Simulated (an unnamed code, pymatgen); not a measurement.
## Simulating diffraction from SbPb₂

Wanted: positions, intensities and indices of the lines of SbPb2. The structure is made up (other elements in a known structure type) and was relaxed with DFT (PBEsol) in that symmetry; it need not be stable.

Library: pymatgen 2026.9.24; kinematic powder X-ray diffraction, neutral independent atoms without anomalous dispersion, Lorentz-polarisation factor of an unpolarised beam without monochromator. For the neutron runs: kinematic powder neutron diffraction, constant wavelength, bound coherent scattering lengths of natural elements, Lorentz factor 1/(sin² θ cos θ), nuclear scattering alone.

## Run 1: Cu Kα1 X-rays, λ = 1.54056 Å

File POSCAR:

```
sample
1.0
    4.6939568000     0.0000000000     0.0000000000
    0.0000000000     4.6939568000     0.0000000000
    0.0000000000     0.0000000000    16.6984390600
Pb Sb
8 4
Direct
0.00000000 0.50000000 0.00000000
0.50000000 0.50000000 0.32953000
0.50000000 0.00000000 0.00000000
0.00000000 0.00000000 0.17047000
0.50000000 0.00000000 0.50000000
0.00000000 0.00000000 0.82953000
0.00000000 0.50000000 0.50000000
0.50000000 0.50000000 0.67047000
0.50000000 0.50000000 0.14279000
0.00000000 0.00000000 0.35721000
0.00000000 0.00000000 0.64279000
0.50000000 0.50000000 0.85721000
```

Contents of run.py:

```python
from pymatgen.analysis.diffraction.xrd import XRDCalculator
from pymatgen.core import Structure

s = Structure.from_file("POSCAR")
print(s.composition.formula, "|", len(s), "sites | density %.3f g/cm^3" % s.density)
calc = XRDCalculator(wavelength="CuKa1")
pat = calc.get_pattern(s, two_theta_range=(10, 75))
rows = sorted(zip(pat.y, pat.x, pat.d_hkls, pat.hkls), key=lambda r: -r[0])[:25]
print("the strongest lines\n     I   2theta       d  hkl")
for i, tt, d, hkls in rows:
    print("%6.1f %8.3f %7.4f  " % (i, tt, d) + " ".join("(" + " ".join(map(str, h["hkl"])) + ")x%d" % h["multiplicity"] for h in hkls))
```

```console
$ python run.py
```

```text
Sb4 Pb8 | 12 sites | density 9.679 g/cm^3
the strongest lines
     I   2theta       d  hkl
 100.0   28.924  3.0843  (1 1 2)x8
  86.5   34.493  2.5980  (1 1 4)x8
  57.7   38.319  2.3470  (2 0 0)x4
  42.9   50.849  1.7942  (2 0 6)x8
  38.1   32.135  2.7831  (0 0 6)x2
  25.9   66.838  1.3986  (3 1 4)x16
  22.4   63.615  1.4614  (3 1 2)x16
  20.4   65.422  1.4254  (2 2 6)x8
  20.1   55.310  1.6596  (2 2 0)x4
  13.9   62.179  1.4917  (1 1 10)x8
  13.9   32.886  2.7212  (1 0 5)x8
  12.4   51.690  1.7669  (1 1 8)x8
  10.9   24.791  3.5883  (1 0 3)x8
   9.0   10.587  8.3492  (0 0 2)x2
   8.0   51.368  1.7773  (2 1 5)x16
   7.7   26.838  3.3191  (1 1 0)x4
   5.8   64.456  1.4444  (1 0 11)x8
   5.0   67.294  1.3902  (2 1 9)x16
   5.0   53.028  1.7255  (1 0 9)x8
   4.6   46.179  1.9642  (2 1 3)x16
   2.9   67.221  1.3915  (0 0 12)x2
   2.5   59.189  1.5597  (2 0 8)x8
   1.9   65.865  1.4169  (3 0 5)x8
   1.7   39.866  2.2594  (2 0 2)x8
   1.6   42.347  2.1326  (1 1 6)x8
```

It took 0.92 s on 4 threads of AMD EPYC 9B45 (Zen 5) (shared host), peak memory 0.17 GiB.

25 lines are printed; the strongest is 112 at 28.92° (d = 3.084 Å).

## Run 2: neutrons of λ = 1 Å

sample.cif:

```cif
data_sample
_cell_length_a 4.69396
_cell_length_b 4.69396
_cell_length_c 16.69844
_cell_angle_alpha 90.0000
_cell_angle_beta 90.0000
_cell_angle_gamma 90.0000
_space_group_name_H-M_alt 'I4/mmm'
_space_group_IT_number 139
loop_
_space_group_symop_operation_xyz
  'x,y,z'
  '-x,-y,-z'
  '-y,x,z'
  'y,-x,-z'
  '-x,-y,z'
  'x,y,-z'
  'y,-x,z'
  '-y,x,-z'
  'x,-y,-z'
  '-x,y,z'
  '-y,-x,-z'
  'y,x,z'
  '-x,y,-z'
  'x,-y,z'
  'y,x,-z'
  '-y,-x,z'
  'x+1/2,y+1/2,z+1/2'
  '-x+1/2,-y+1/2,-z+1/2'
  '-y+1/2,x+1/2,z+1/2'
  'y+1/2,-x+1/2,-z+1/2'
  '-x+1/2,-y+1/2,z+1/2'
  'x+1/2,y+1/2,-z+1/2'
  'y+1/2,-x+1/2,z+1/2'
  '-y+1/2,x+1/2,-z+1/2'
  'x+1/2,-y+1/2,-z+1/2'
  '-x+1/2,y+1/2,z+1/2'
  '-y+1/2,-x+1/2,-z+1/2'
  'y+1/2,x+1/2,z+1/2'
  '-x+1/2,y+1/2,-z+1/2'
  'x+1/2,-y+1/2,z+1/2'
  'y+1/2,x+1/2,-z+1/2'
  '-y+1/2,-x+1/2,z+1/2'
loop_
_atom_site_label
_atom_site_type_symbol
_atom_site_fract_x
_atom_site_fract_y
_atom_site_fract_z
_atom_site_occupancy
  Pb1 Pb 0.000000 0.500000 0.000000 1
  Pb2 Pb 0.500000 0.500000 0.32953 1
  Sb1 Sb 0.500000 0.500000 0.14279 1
```

Contents of run.py:

```python
from pymatgen.analysis.diffraction.neutron import NDCalculator
from pymatgen.core import Structure

s = Structure.from_file("sample.cif")
print(s.composition.formula, "|", len(s), "sites | density %.3f g/cm^3" % s.density)
calc = NDCalculator(wavelength=1)
pat = calc.get_pattern(s, two_theta_range=(2, 45))
print("2theta      d       I   hkl x multiplicity")
for tt, d, i, hkls in zip(pat.x, pat.d_hkls, pat.y, pat.hkls):
    if i >= 1:
        print("%7.3f %7.4f %7.2f  " % (tt, d, i) + " ".join("(" + " ".join(map(str, h["hkl"])) + ")x%d" % h["multiplicity"] for h in hkls))
```

```console
$ python run.py
```

```text
Sb4 Pb8 | 12 sites | density 9.679 g/cm^3
2theta      d       I   hkl x multiplicity
  6.867  8.3492    6.96  (0 0 2)x2
 16.019  3.5883   10.39  (1 0 3)x8
 17.328  3.3191    7.25  (1 1 0)x4
 18.659  3.0843  100.00  (1 1 2)x8
 20.700  2.7831   40.60  (0 0 6)x2
 21.176  2.7212   15.00  (1 0 5)x8
 22.192  2.5980   96.94  (1 1 4)x8
 24.601  2.3470   70.27  (2 0 0)x4
 25.570  2.2594    2.09  (2 0 2)x8
 27.119  2.1326    2.22  (1 1 6)x8
 27.197  2.1266    1.02  (1 0 7)x8
 27.719  2.0873    2.13  (0 0 8)x2
 29.495  1.9642    6.38  (2 1 3)x16
 32.363  1.7942   69.13  (2 0 6)x8
 32.679  1.7773   13.11  (2 1 5)x16
 32.875  1.7670   19.93  (1 1 8)x8
 33.689  1.7255    8.29  (1 0 9)x8
 35.069  1.6596   36.00  (2 2 0)x4
 35.778  1.6277    1.11  (2 2 2)x8
 36.997  1.5759    1.15  (2 1 7)x16
 37.395  1.5597    4.88  (2 0 8)x8
 38.774  1.5063    1.92  (3 0 3)x8
 39.168  1.4917   28.81  (1 1 10)x8
 39.370  1.4844    3.05  (3 1 0)x8
 40.013  1.4614   47.15  (3 1 2)x16
 40.506  1.4444   12.74  (1 0 11)x8
 41.070  1.4254   44.75  (2 2 6)x8
 41.329  1.4169    4.27  (3 0 5)x8
 41.894  1.3986   59.04  (3 1 4)x16
 42.116  1.3915    6.41  (0 0 12)x2
 42.159  1.3902   11.04  (2 1 9)x16
 44.886  1.3097    1.76  (3 1 6)x16
```

Time and hardware: 0.86 s on 4 threads of AMD EPYC 9B45 (Zen 5), with other jobs on the host, peak memory 0.17 GiB.

32 lines are printed; the strongest is 112 at 18.66° (d = 3.084 Å).

## Run 3: Co Kα1 X-rays, λ = 1.78896 Å

run.py:

```python
from pymatgen.analysis.diffraction.xrd import XRDCalculator
from pymatgen.core import Structure

s = Structure.from_file("POSCAR")
print(s.composition.formula, "|", len(s), "sites | density %.3f g/cm^3" % s.density)
calc = XRDCalculator(wavelength="CoKa1")
pat = calc.get_pattern(s, two_theta_range=(10, 90))
print("2theta      d       I   hkl x multiplicity")
for tt, d, i, hkls in zip(pat.x, pat.d_hkls, pat.y, pat.hkls):
    if i >= 1:
        print("%7.3f %7.4f %7.2f  " % (tt, d, i) + " ".join("(" + " ".join(map(str, h["hkl"])) + ")x%d" % h["multiplicity"] for h in hkls))
```

```console
$ python run.py
```

```text
Sb4 Pb8 | 12 sites | density 9.679 g/cm^3
2theta      d       I   hkl x multiplicity
 12.300  8.3492    9.23  (0 0 2)x2
 28.869  3.5883   10.95  (1 0 3)x8
 31.268  3.3191    7.72  (1 1 0)x4
 33.717  3.0843  100.00  (1 1 2)x8
 37.495  2.7831   37.82  (0 0 6)x2
 38.381  2.7212   13.74  (1 0 5)x8
 40.277  2.5980   85.48  (1 1 4)x8
 44.806  2.3470   56.59  (2 0 0)x4
 46.643  2.2594    1.64  (2 0 2)x8
 49.598  2.1326    1.59  (1 1 6)x8
 50.749  2.0873    1.51  (0 0 8)x2
 54.181  1.9642    4.47  (2 1 3)x16
 59.808  1.7942   41.32  (2 0 6)x8
 60.436  1.7773    7.73  (2 1 5)x16
 60.826  1.7669   11.96  (1 1 8)x8
 62.449  1.7255    4.80  (1 0 9)x8
 65.229  1.6596   19.41  (2 2 0)x4
 69.988  1.5597    2.38  (2 0 8)x8
 72.860  1.5063    1.02  (3 0 3)x8
 73.688  1.4917   13.55  (1 1 10)x8
 74.113  1.4844    1.35  (3 1 0)x8
 75.476  1.4614   22.05  (3 1 2)x16
 76.527  1.4444    5.72  (1 0 11)x8
 77.737  1.4254   20.27  (2 2 6)x8
 78.294  1.4169    1.92  (3 0 5)x8
 79.519  1.3986   26.00  (3 1 4)x16
 80.002  1.3915    2.90  (0 0 12)x2
 80.094  1.3902    5.02  (2 1 9)x16
 87.036  1.2990    1.42  (2 2 8)x8
 89.759  1.2677    1.34  (3 2 3)x16
```

Run time: 0.97 s on 4 threads of AMD EPYC 9B45 (Zen 5), with other jobs on the host, peak memory 0.17 GiB.

30 lines are printed; the strongest is 112 at 33.72° (d = 3.084 Å).

## Run 4

run.py:

```python
from pymatgen.analysis.diffraction.xrd import XRDCalculator
from pymatgen.core import Lattice, Structure

s = Structure.from_spacegroup(
    "I4/mmm", Lattice.tetragonal(4.69396, 16.69844),
    ["Pb", "Pb", "Sb"],
    [[0, 0.5, 0],
     [0.5, 0.5, 0.32953],
     [0.5, 0.5, 0.14279]], tol=1e-3)
print(s.composition.formula, "|", len(s), "sites | density %.3f g/cm^3" % s.density)
calc = XRDCalculator(wavelength="CoKa1", debye_waller_factors={"Pb": 0.0071, "Sb": 0.0113})
pat = calc.get_pattern(s, two_theta_range=(0, 80))
print("2theta      d       I   hkl x multiplicity")
for tt, d, i, hkls in zip(pat.x, pat.d_hkls, pat.y, pat.hkls):
    if i >= 0.5:
        print("%7.3f %7.4f %7.2f  " % (tt, d, i) + " ".join("(" + " ".join(map(str, h["hkl"])) + ")x%d" % h["multiplicity"] for h in hkls))
```

```console
$ python run.py
```

```text
Sb4 Pb8 | 12 sites | density 9.679 g/cm^3
2theta      d       I   hkl x multiplicity
 12.300  8.3492    9.23  (0 0 2)x2
 22.834  4.5188    0.93  (1 0 1)x8
 28.869  3.5883   10.96  (1 0 3)x8
 31.268  3.3191    7.72  (1 1 0)x4
 33.717  3.0843  100.00  (1 1 2)x8
 37.495  2.7831   37.82  (0 0 6)x2
 38.381  2.7212   13.74  (1 0 5)x8
 40.277  2.5980   85.47  (1 1 4)x8
 44.806  2.3470   56.57  (2 0 0)x4
 46.643  2.2594    1.64  (2 0 2)x8
 49.598  2.1326    1.58  (1 1 6)x8
 49.746  2.1266    0.70  (1 0 7)x8
 50.749  2.0873    1.50  (0 0 8)x2
 54.181  1.9642    4.47  (2 1 3)x16
 59.808  1.7942   41.29  (2 0 6)x8
 60.436  1.7773    7.73  (2 1 5)x16
 60.826  1.7670   11.95  (1 1 8)x8
 62.449  1.7255    4.79  (1 0 9)x8
 65.229  1.6596   19.39  (2 2 0)x4
 66.669  1.6277    0.61  (2 2 2)x8
 69.988  1.5597    2.38  (2 0 8)x8
 72.859  1.5063    1.02  (3 0 3)x8
 73.688  1.4917   13.53  (1 1 10)x8
 74.113  1.4844    1.34  (3 1 0)x8
 75.476  1.4614   22.02  (3 1 2)x16
 76.527  1.4444    5.71  (1 0 11)x8
 77.737  1.4254   20.24  (2 2 6)x8
 78.294  1.4169    1.92  (3 0 5)x8
 79.518  1.3986   25.96  (3 1 4)x16
```

Run time: 0.8 s on 4 threads of AMD EPYC 9B45 (Zen 5), with other jobs on the host, peak memory 0.17 GiB.

What went wrong?

The fault: U values given where B is asked. The program takes B = 8π²U, about 79 times U, so these values damp almost nothing and high-angle lines come out too strong. This output isn't the pattern of the compound under the conditions meant.

**Reading.** The cell of run 1 is tetragonal, I4/mmm. All indices obey h+k+l=2n, so the lattice is body-centred (I). The space group sets no further condition on zones or rows. Absences alone leave I4, I-4, I4/m, I422, I4mm, I-4m2, I-42m and I4/mmm; intensities must choose among them.

[Logs are printed without paths, hosts, clocks, repeated set-up lines and the standing remarks that a program may print on its own settings, such as how far it seeks lower states.]

[A formula made up here can match a known compound.]
